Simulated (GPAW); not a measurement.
**2H-CrSe2 monolayer: simulated STM images**

Wanted: filled- and empty-state images of 2H-CrSe2 monolayer, with its work function.

Calculated with GPAW 26.7.0; GPAW, PAW setups; layer in a repeated cell with vacuum, relaxation of atoms and in-plane cell, in the first sound run; inputs show where later runs differ.

This is a report of a sequence of runs, with most program output left out.

**1. Starting point**

The cell holds 3 atoms: 2 Se and 1 Cr. Its edges and angles: a = 3.210 Å, b = 3.210 Å, c = 17.269 Å, α = 90.0°, β = 90.0°, γ = 120.0°. Vacuum lies along c.

**2. Relaxation**

The atoms are relaxed first, since the surface dipole, and with it the work function, follows the positions of the outer layers.

Input file run.py:

```python
import json
import numpy as np
from ase import Atoms
from ase.filters import FrechetCellFilter
from ase.optimize import BFGS
from gpaw import GPAW, PW

slab = Atoms(
    ['Se', 'Cr', 'Se'],
    positions=[
        [-0.00000, 1.85329, 7.00000],
        [0.00000, 0.00000, 8.63436],
        [-0.00000, 1.85329, 10.26873]],
    cell=[[3.21, 0.0, 0.0], [-1.605, 2.77994, 0.0], [0.0, 0.0, 17.2687]],
    pbc=[True, True, True])

slab.calc = GPAW(mode=PW(600), xc='PBE', kpts={'size': (12, 12, 1), 'gamma': True},
                 occupations={'name': 'fermi-dirac', 'width': 0.05}, nbands='160%',
                 convergence={'density': 1e-05}, maxiter=200,
                 symmetry={'tolerance': 1e-3}, txt='slab.txt')
result = {}
# The in-plane cell is free; stress needs a cell that repeats along all three vectors
path = []
opt = BFGS(FrechetCellFilter(slab, mask=[1, 1, 0, 0, 0, 1]), maxstep=0.2)
opt.attach(lambda: path.append((slab.get_potential_energy(), slab.positions.tolist(), slab.get_forces().tolist())))
result['relaxed'] = bool(opt.run(fmax=0.02, steps=45))
result['path'] = path
result['cell'] = slab.cell.tolist()
print('in-plane lattice', slab.cell.cellpar().round(4)[[0, 1, 5]])
energy = slab.get_potential_energy()
fermi = slab.calc.get_fermi_level()
v = slab.calc.get_electrostatic_potential().mean((0, 1)) - fermi
n = slab.calc.get_pseudo_density().mean((0, 1))
L = slab.cell[2, 2]
z = np.arange(len(v)) * L / len(v)
low, high = slab.positions[:, 2].min(), slab.positions[:, 2].max()
below, above = np.interp([low - 4.8, high + 4.8], z, v)
slopes = [np.interp(x, z, np.gradient(v, z)) for x in (low - 4.8, high + 4.8)]
eps = np.array([[slab.calc.get_eigenvalues(k, s) for k in range(len(slab.calc.get_ibz_k_points()))]
                for s in range(slab.calc.get_number_of_spins())]) - fermi
top, bottom = eps[eps < 0].max(), eps[eps > 0].min()
dipole = slab.get_dipole_moment()[2]
print(f'energy {energy:.4f} eV, Fermi level {fermi:.4f} eV, dipole {dipole:.5f} e A')
print(f'potential 4.8 A off the faces, from the Fermi level: lower {below:.4f} eV, upper {above:.4f} eV')
print(f'slope of the potential there: lower {slopes[0]:.5f}, upper {slopes[1]:.5f} eV/A')
print(f'nearest levels on the mesh: {top:.4f} and {bottom:.4f} eV')
print('magnetic moment', round(slab.get_magnetic_moment(), 3))
result.update(energy=energy, fermi=fermi, dipole=dipole, below=below, above=above, slopes=slopes, edges=[top, bottom],
              z=z.tolist(), v=v.tolist(), n=n.tolist(), positions=slab.positions.tolist(),
              forces=slab.get_forces(apply_constraint=False).tolist(), moments=slab.get_magnetic_moments().tolist())
json.dump(result, open('result.json', 'w'))
```

Started as:

```sh
> OMP_NUM_THREADS=1 OPENBLAS_NUM_THREADS=1 python run.py
```

Elapsed: 2 min, on 1 thread of Intel Xeon Platinum 8488C (Sapphire Rapids), shared host; peak memory 0.31 GiB.

This run has no spin polarisation, although Cr can carry a moment.

This step gave:

* dipole along the normal: 4.97e-4 e·Å
* levels nearest the Fermi level on the mesh: -0.3716, 0.3703 eV from the Fermi level

The electrostatic potential energy of an electron (without an applied field's), less the Fermi level, planar mean by z:

z (Å), electrostatic potential energy of an electron (without an applied field's), less the Fermi level, planar mean (eV) and a bar from the least value:
```
      0.0        4.9 ##############################
      0.5        4.9 ##############################
      1.0        4.9 ##############################
      1.5        4.9 ##############################
      2.0        4.9 ##############################
      2.5        4.9 ##############################
      3.0        4.9 ##############################
      3.5        4.9 ##############################
      4.0        4.9 ##############################
      4.5        4.9 ##############################
      5.0        4.8 ##############################
      5.5        4.3 #############################
      6.0        2.4 ###########################
      6.5       -5.4 ##################
      7.0      -21.6 
      7.5      -10.5 #############
      8.0       -5.4 ##################
      8.5      -13.3 #########
      9.0       -9.3 ##############
      9.5       -5.4 ##################
     10.0      -18.2 ####
     10.5      -14.8 ########
     11.0       -0.5 ########################
     11.5        3.7 #############################
     12.0        4.6 ##############################
     12.5        4.8 ##############################
     13.0        4.9 ##############################
     13.5        4.9 ##############################
     14.0        4.9 ##############################
     14.5        4.9 ##############################
     15.0        4.9 ##############################
     15.5        4.9 ##############################
     16.0        4.9 ##############################
     16.5        4.9 ##############################
     17.0        4.9 ##############################
```

Table of pseudo valence density, planar mean by z:

| z (Å) | pseudo valence density, planar mean (e/Å³) |
| --- | --- |
| 0.00 | -1.2e-6 |
| 0.53 | 1.3e-6 |
| 0.88 | 1.3e-6 |
| 1.41 | -9.7e-7 |
| 1.76 | -5.9e-7 |
| 2.29 | 3.7e-6 |
| 2.82 | 1.0e-5 |
| 3.17 | 2.9e-5 |
| 3.70 | 1.4e-4 |
| 4.23 | 6.2e-4 |
| 4.58 | 0.00174 |
| 5.11 | 0.00840 |
| 5.46 | 0.0243 |
| 5.99 | 0.114 |
| 6.52 | 0.366 |
| 6.87 | 0.310 |
| 7.40 | 0.460 |
| 7.93 | 0.400 |
| 8.28 | 0.428 |
| 8.81 | 0.502 |
| 9.16 | 0.393 |
| 9.69 | 0.473 |
| 10.22 | 0.219 |
| 10.57 | 0.402 |
| 11.10 | 0.181 |
| 11.63 | 0.0413 |
| 11.98 | 0.0143 |
| 12.51 | 0.00293 |
| 12.86 | 0.00104 |
| 13.39 | 2.2e-4 |
| 13.92 | 5.1e-5 |
| 14.27 | 1.9e-5 |
| 14.80 | 3.0e-6 |
| 15.33 | 2.2e-6 |
| 15.68 | 1.6e-6 |
| 16.21 | -1.1e-6 |
| 16.56 | -1.2e-6 |
| 17.09 | 1.2e-6 |

The relaxation lowered the energy of the cell by 0.0529 eV (energies extrapolated to zero smearing; the optimiser's log prints free energies). The largest force left on a free atom is 0.019 eV/Å.

**3. The slab's potential**

The work function is the vacuum plateau of the electrostatic potential less the Fermi level; a dipole layer lets the two faces have plateaus of their own.

This step: GPAW, PAW setups; slab in vacuum (GPAW 26.7.0).

The cell differs from the one that the last finished run ended in (c 17.269 → 17.149 Å).

Input file run.py:

```python
import json
import numpy as np
from ase import Atoms
from ase.dft.stm import STM
from gpaw import GPAW, PW

slab = Atoms(
    ['Se', 'Cr', 'Se'],
    positions=[
        [0.00000, 1.85339, 7.00000],
        [-0.00000, 0.00000, 8.57473],
        [0.00000, 1.85339, 10.14948]],
    cell=[[3.21017, -0.0, 0.0], [-1.60508, 2.78008, 0.0], [0.0, 0.0, 17.1495]],
    pbc=[True, True, False])

slab.calc = GPAW(mode=PW(400), xc='PBE', kpts={'size': (12, 12, 1), 'gamma': True},
                 occupations={'name': 'fermi-dirac', 'width': 0.05}, nbands='160%',
                 convergence={'density': 1e-05}, maxiter=200,
                 poissonsolver={'dipolelayer': 'xy'},
                 symmetry={'tolerance': 1e-3}, txt='slab.txt')
result = {}
energy = slab.get_potential_energy()
fermi = slab.calc.get_fermi_level()
v = slab.calc.get_electrostatic_potential().mean((0, 1)) - fermi
n = slab.calc.get_pseudo_density().mean((0, 1))
L = slab.cell[2, 2]
z = np.arange(len(v)) * L / len(v)
low, high = slab.positions[:, 2].min(), slab.positions[:, 2].max()
below, above = np.interp([low - 4.8, high + 4.8], z, v)
slopes = [np.interp(x, z, np.gradient(v, z)) for x in (low - 4.8, high + 4.8)]
eps = np.array([[slab.calc.get_eigenvalues(k, s) for k in range(len(slab.calc.get_ibz_k_points()))]
                for s in range(slab.calc.get_number_of_spins())]) - fermi
top, bottom = eps[eps < 0].max(), eps[eps > 0].min()
dipole = slab.get_dipole_moment()[2]
print(f'energy {energy:.4f} eV, Fermi level {fermi:.4f} eV, dipole {dipole:.5f} e A')
print(f'potential 4.8 A off the faces, from the Fermi level: lower {below:.4f} eV, upper {above:.4f} eV')
print(f'slope of the potential there: lower {slopes[0]:.5f}, upper {slopes[1]:.5f} eV/A')
print(f'nearest levels on the mesh: {top:.4f} and {bottom:.4f} eV')
print('magnetic moment', round(slab.get_magnetic_moment(), 3))
result.update(energy=energy, fermi=fermi, dipole=dipole, below=below, above=above, slopes=slopes, edges=[top, bottom],
              z=z.tolist(), v=v.tolist(), n=n.tolist(), positions=slab.positions.tolist(),
              forces=slab.get_forces(apply_constraint=False).tolist(), moments=slab.get_magnetic_moments().tolist())

# Images need the states of the whole zone, up to time reversal
slab.calc = slab.calc.fixed_density(symmetry={'point_group': False}, txt='states.txt', nbands='250%',
                                    convergence={'bands': 'CBM+1.8'})
stm = STM(slab)
result['stm'] = []
for bias in [-2.0, -1.0, 1.5]:
    height = high + 4.0
    current = stm.get_averaged_current(bias, height)
    x, y, h = stm.scan(bias, current)
    i, f = divmod(height / L * stm.ldos.shape[2], 1)
    I = abs((1 - f) * stm.ldos[:, :, int(i)] + f * stm.ldos[:, :, int(i) + 1])
    print(f'bias {bias} V: mean current at 4.0 A {current:.4e}, corrugation {np.ptp(h):.4f} A')
    result['stm'].append(dict(bias=bias, current=current, h=(h - high).tolist(), I=I.tolist()))
json.dump(result, open('result.json', 'w'))
```

It took 58 s on 1 thread; peak memory 0.31 GiB.

This step gave:

| Item | Value |
| --- | --- |
| dipole along the normal | 2.28e-5 e·Å |
| levels nearest the Fermi level on the mesh | -0.3715, 0.3703 eV from the Fermi level |
| upper work function | 4.905 eV |
| lower work function | 4.900 eV |
| corrugation -2 | 0.1875 Å |
| corrugation -1 | 0.09713 Å |
| corrugation 1.5 | 0.03116 Å |
| upper ionisation energy | 5.277 eV |

Table of electrostatic potential energy of an electron (without an applied field's), less the Fermi level, planar mean by z:

| z (Å) | electrostatic potential energy of an electron (without an applied field's), less the Fermi level, planar mean (eV) |
| --- | --- |
| 0 | 4.90 |
| 1 | 4.90 |
| 2 | 4.90 |
| 3 | 4.90 |
| 4 | 4.89 |
| 5 | 4.75 |
| 6 | 1.97 |
| 7 | -22.0 |
| 8 | -5.99 |
| 9 | -8.21 |
| 10 | -19.9 |
| 11 | 0.320 |
| 12 | 4.67 |
| 13 | 4.89 |
| 14 | 4.90 |
| 15 | 4.91 |
| 16 | 4.91 |
| 17 | 4.90 |

The pseudo valence density, planar mean by z:

| z (Å) | pseudo valence density, planar mean (e/Å³) |
| --- | --- |
| 0.00 | -2.9e-6 |
| 0.64 | 3.1e-6 |
| 1.07 | 3.2e-6 |
| 1.71 | -2.4e-6 |
| 2.36 | 6.9e-6 |
| 3.00 | 1.9e-5 |
| 3.43 | 7.1e-5 |
| 4.07 | 4.7e-4 |
| 4.72 | 0.00309 |
| 5.36 | 0.0213 |
| 5.79 | 0.0762 |
| 6.43 | 0.352 |
| 7.07 | 0.249 |
| 7.50 | 0.476 |
| 8.15 | 0.407 |
| 8.79 | 0.486 |
| 9.43 | 0.428 |
| 9.86 | 0.433 |
| 10.50 | 0.401 |
| 11.15 | 0.138 |
| 11.58 | 0.0406 |
| 12.22 | 0.00587 |
| 12.86 | 8.7e-4 |
| 13.51 | 1.4e-4 |
| 13.93 | 4.4e-5 |
| 14.58 | 3.4e-6 |
| 15.22 | 4.3e-6 |
| 15.86 | -2.8e-6 |
| 16.29 | -2.9e-6 |
| 16.94 | 3.1e-6 |

Tip height over the top atom over a1 and a2. Sample bias -2 V, constant current at the mean current 4.0 Å over the top atom.

Values in Å, 15 rows by 15 columns:
```
3.92 3.94 3.97 3.99 4.01 4.04 4.05 4.05 4.05 4.04 4.01 3.99 3.97 3.94 3.92
3.94 3.97 3.99 4.02 4.05 4.07 4.08 4.08 4.07 4.05 4.02 3.99 3.97 3.94 3.93
3.97 3.99 4.02 4.05 4.08 4.09 4.09 4.09 4.08 4.05 4.02 3.99 3.97 3.95 3.95
3.99 4.01 4.05 4.08 4.09 4.10 4.10 4.09 4.08 4.05 4.01 3.99 3.97 3.96 3.97
4.00 4.04 4.07 4.09 4.10 4.11 4.10 4.09 4.07 4.04 4.00 3.98 3.96 3.96 3.98
4.02 4.05 4.08 4.09 4.10 4.10 4.09 4.08 4.05 4.02 3.99 3.98 3.97 3.98 3.99
4.02 4.05 4.08 4.09 4.09 4.09 4.08 4.05 4.02 4.00 3.98 3.97 3.97 3.98 4.00
4.02 4.05 4.07 4.08 4.08 4.07 4.05 4.02 4.00 3.99 3.98 3.97 3.98 3.99 4.00
4.02 4.04 4.05 4.05 4.05 4.04 4.02 4.00 3.99 3.97 3.96 3.96 3.97 3.99 4.00
4.00 4.02 4.02 4.02 4.01 4.00 3.99 3.98 3.98 3.96 3.96 3.96 3.98 3.98 3.99
3.99 3.99 3.99 3.99 3.99 3.98 3.98 3.97 3.97 3.96 3.96 3.97 3.97 3.98 3.98
3.97 3.97 3.97 3.97 3.97 3.96 3.97 3.97 3.98 3.97 3.98 3.97 3.97 3.96 3.97
3.94 3.94 3.94 3.95 3.96 3.96 3.98 3.98 3.99 3.99 3.98 3.98 3.96 3.96 3.95
3.92 3.92 3.93 3.95 3.97 3.98 3.99 4.00 4.00 4.00 3.99 3.98 3.97 3.95 3.93
3.92 3.92 3.94 3.97 3.99 4.00 4.02 4.02 4.02 4.02 4.00 3.99 3.97 3.94 3.92
```
Columns: a1 from 0 to 0.933; rows upwards: a2 from 0 to 0.933.

Local density of states summed over the bias window over a1 and a2. Sample bias -2 V, constant height 4.0 Å over the top atom.

Values in units of 1e-6 arbitrary, 15 rows by 15 columns:
```
5.5 5.8 6.3 6.8 7.2 7.6 7.8 7.9 7.8 7.6 7.2 6.8 6.3 5.8 5.5
5.9 6.3 6.9 7.4 7.9 8.2 8.3 8.3 8.2 7.9 7.4 6.9 6.3 5.9 5.7
6.3 6.8 7.4 8.0 8.4 8.6 8.6 8.6 8.4 8.0 7.4 6.8 6.3 6.0 6.0
6.7 7.2 7.9 8.4 8.7 8.8 8.8 8.7 8.4 7.9 7.2 6.7 6.3 6.1 6.3
7.0 7.6 8.2 8.6 8.8 8.9 8.8 8.6 8.2 7.6 7.0 6.5 6.2 6.2 6.5
7.3 7.8 8.3 8.6 8.8 8.8 8.6 8.3 7.8 7.3 6.8 6.4 6.3 6.4 6.8
7.4 7.9 8.3 8.6 8.7 8.6 8.3 7.9 7.4 6.9 6.6 6.4 6.4 6.6 6.9
7.4 7.8 8.2 8.4 8.4 8.2 7.8 7.4 6.9 6.6 6.4 6.3 6.4 6.6 6.9
7.3 7.6 7.9 8.0 7.9 7.6 7.3 6.9 6.6 6.4 6.2 6.2 6.4 6.6 6.9
7.0 7.2 7.4 7.4 7.2 7.0 6.8 6.6 6.4 6.2 6.1 6.2 6.4 6.6 6.8
6.7 6.8 6.9 6.8 6.7 6.5 6.4 6.4 6.3 6.2 6.2 6.3 6.4 6.4 6.5
6.3 6.3 6.3 6.3 6.3 6.2 6.3 6.4 6.4 6.4 6.4 6.4 6.3 6.2 6.3
5.9 5.8 5.9 6.0 6.1 6.2 6.4 6.6 6.6 6.6 6.6 6.4 6.2 6.1 6.0
5.5 5.5 5.7 6.0 6.3 6.5 6.8 6.9 6.9 6.9 6.8 6.5 6.3 6.0 5.7
5.3 5.5 5.9 6.3 6.7 7.0 7.3 7.4 7.4 7.3 7.0 6.7 6.3 5.9 5.5
```
Columns: a1 from 0 to 0.933; rows upwards: a2 from 0 to 0.933.

Tip height over the top atom over a1 and a2. Sample bias -1 V, constant current at the mean current 4.0 Å over the top atom.

Ten even steps from '0' (3.954 Å) to '9' (4.051 Å):
```
014667666766410
146777777776411
467788888776433
667888888766434
577889887754334
567888876543234
467888764432234
467887643322233
577777543222234
567765432222234
666664322222234
444443222222234
111333333333333
001344443444431
001465544556410
```
Columns: a1 from 0 to 0.933; rows upwards: a2 from 0 to 0.933.

(Part 1 of 2 ends here.)

[Logs are printed without paths, hosts, clocks, repeated set-up lines and the standing remarks that a program may print on its own settings, such as how far it seeks lower states.]

[Hosts, paths, dates, database ids (printed as entryN), source tags and the programs' standing remarks are cut or masked in the printed files.]
